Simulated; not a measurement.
# AlAs monolayer: optical mode 3 E to A' single part against strain, fitted and tested on a withheld row

System: AlAs monolayer, 1 Al and 1 As in the cell. From the study “AlAs monolayer under uniaxial strain along a, the zigzag direction, with the width clamped”.

Method: DFT PBEsol, scalar-relativistic, plane waves, PAW; PAW set soft_1. Settings shared by all rows: cutoff 420 eV, 9×9×1 k-mesh. The width is clamped, so the contraction across the strain that a free sheet shows is left out. These are harmonic frequencies at zero temperature: anharmonic shifts, linewidths and thermal expansion are left out. The starting cell was built on a prototype and not taken from a measurement. The PAW files were made for PBE; the program adapts parts of them to the functional of the run, but their partial waves stay those of PBE, an approximation that was not tested in this session. Only the zone centre was solved, so an instability at another wavevector cannot show here. In a sheet the LO-TO splitting vanishes at the zone centre, so no such term is missing here.

Optical modes are counted from below at rest and tracked from member to member by their patterns, and modes that stay within 0.3 cm⁻¹ of each other stand once; the cell is clamped and the atoms are relaxed.

The table, with one value held back:

```
strain (%)  optical mode 3 E to A' single part (cm⁻¹)
        -3                                     424.56
        -2                                     420.65
        -1                                     416.65
         0                                          ?
         1                                     408.07
         2                                     403.66
         3                                     399.11
         4                                     394.49
         5                                     389.80
```

What optical mode 3 E to A' single part should the row at strain = 0 % hold? Fit a suitable law to the other rows.

**Law.** A mode that keeps its pattern shifts smoothly with strain, linearly at first; a cubic holds the slope and its change. In symbols, ω = c0 + c1 x + c2 x² + c3 x³, x in %, with optical mode 3 E to A' single part in cm⁻¹.

**Fit.** Least squares on 8 rows gives c0 = 412.423, c1 = -4.2667, c2 = -0.065692 and c3 = 0.0028365.

```
strain (%)  computed      fit  computed − fit
        -3    424.56  424.555           0.005
        -2    420.65  420.671          -0.021
        -1    416.65  416.621           0.029
         1    408.07  408.093          -0.023
         2    403.66  403.650           0.010
         3    399.11  399.108           0.002
         4    394.49  394.487           0.003
         5    389.80  389.802          -0.002
```

At zero strain the mode shifts by -4.27 cm⁻¹, or -1.03 %, for each percent of strain.

**Prediction.** At strain = 0 % the law predicts 412.423 cm⁻¹. The computed value is 412.34 cm⁻¹, 0.083 below the prediction (under 0.1 % of it). The row lies between fitted rows, so this is an interpolation. The miss is 5.3 times the rms residual of the fit, 0.016.

Measured cost of this study's runs, whether or not they are used above (PBEsol, AlAs, 2 atoms, k-mesh 9×9×1, cutoff 420 eV), all on 4 threads of Arm Neoverse V1, shared host:

| run | runs | wall time |
| --- | --- | --- |
| cell relaxation | 2 | 5.5 to 13 s each |
| DFPT phonons | 9 | 16 to 24 s each |
| relaxation of atoms | 8 | 14 to 17 s each |

[Logs are printed without paths, hosts, clocks, repeated set-up lines and the standing remarks that a program may print on its own settings, such as how far it seeks lower states.]

[Hosts, paths, dates, database ids (printed as entryN), source tags and the programs' standing remarks are cut or masked in the printed files.]
